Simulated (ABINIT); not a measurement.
Records of electronic-structure calculations.

**GaI3 (Pm-3m): phonons by linear response**

It takes space group Pm-3m (No. 221, cubic). The conventional cell has a = 5.513 Å, b = 5.513 Å, c = 5.513 Å, α = 90.00°, β = 90.00°, γ = 90.00°. Nearest to Ga lie 6 I at 2.76 Å. Nearest to I lie 2 Ga at 2.76 Å. Farther neighbours and most contacts between anions are not listed.

```
method                                                             : DFT LDA, scalar-relativistic, plane waves, HGH norm-conserving pseudopotentials
program                                                            : ABINIT 10.8.3
settings of one run                                                : cutoff 20 Ha, 6×6×6 k-mesh, nonlocal form spherical harmonics, Gaussian occupations, smearing width 0.01 Ha, tolvrs 1.00e-10, 2×2×2 q-mesh
notes                                                              : The structure was built from a prototype and need not be the compound’s stable phase. The program’s warnings: Pseudopotential file pspxc: 1, not equal TO input ixc: 7 
 and ASR/=0 not allowed with q/=0 => ASR reset to 0 locally 
. The most unstable solved mode lies at the zone centre, but modes at other wavevectors are imaginary too, so the distortion may enlarge the cell. These are harmonic frequencies at zero temperature: anharmonic shifts and linewidths and thermal expansion are left out. Spin-orbit coupling is left out, which can matter for the heavy elements here. The HGH files keep few electrons and have no core correction, which is cheap but rough for Ga. In a metal the frequencies hang on the k mesh and the smearing, most of all near Kohn anomalies.
space group after relaxation                                       : Pm-3m
volume per atom                                                    : 41.9 Å³
highest optical zone-centre mode (no LO-TO term)                   : 94.2 cm⁻¹
lowest optical zone-centre mode                                    : -71.6 cm⁻¹
q mesh                                                             : 2×2×2
lowest mode on the q mesh (acoustic ones at the zone centre apart) : -71.6 cm⁻¹
imaginary modes on the q mesh                                      : yes
```

GaI3 (Pm-3m) is unstable: a mode solved on the 2×2×2 mesh is imaginary, 72i cm⁻¹; its spectrum reaches 135 cm⁻¹. At the LDA level the optical modes of GaI3 (Pm-3m) at the zone centre run from 72i to 94 cm⁻¹, so the structure is a saddle point, with 6 modes beyond 10i cm⁻¹ there.

Wall times in the study that this comes from, which may hold more runs than are used here (ABINIT, LDA, GaI3, 4 atoms), on shared hosts:

| run | k-mesh | cutoff | q-mesh | hardware | wall time |
| --- | --- | --- | --- | --- | --- |
| single point | 4×4×4 | 20 Ha | – | 4 MPI ranks of Arm Neoverse V2 | 8.7 s |
| relax cell and atoms | 4×4×4 | 21 Ha | – | 4 MPI ranks of Arm Neoverse V2 | 37 s |
| relax cell and atoms | 6×6×6 | 26 Ha | – | 4 MPI ranks of Arm Neoverse V2 | 80 s |
| single point | 6×6×6 | 20 Ha | – | 4 MPI ranks of Arm Neoverse V2 | 20 s |
| zone-centre linear response | 6×6×6 | 20 Ha | – | 4 MPI ranks of Arm Neoverse V2 | 2.2 min |
| zone-centre analysis | 6×6×6 | 20 Ha | – | 1 thread of Arm Neoverse V2 | 0.56 s |
| phonons by linear response | 6×6×6 | 20 Ha | 2×2×2 | 4 MPI ranks of Arm Neoverse V2 | 40 min |
| phonon dispersion | 6×6×6 | 20 Ha | 2×2×2 | 1 thread of Arm Neoverse V2 | 0.53 s |
| phonon density of states | 6×6×6 | 20 Ha | 2×2×2 | 1 thread of Arm Neoverse V2 | 0.59 s |

Each time is that of one step. Some steps read the files of earlier runs, which need not all be listed here.

[Host names and launcher messages were left out of these logs when they were recorded.]

[Logs are printed without paths, hosts, clocks, repeated set-up lines and the standing remarks that a program may print on its own settings, such as how far it seeks lower states.]

[Hosts, paths, dates, database ids (printed as entryN), source tags and the programs' standing remarks are cut or masked in the printed files.]
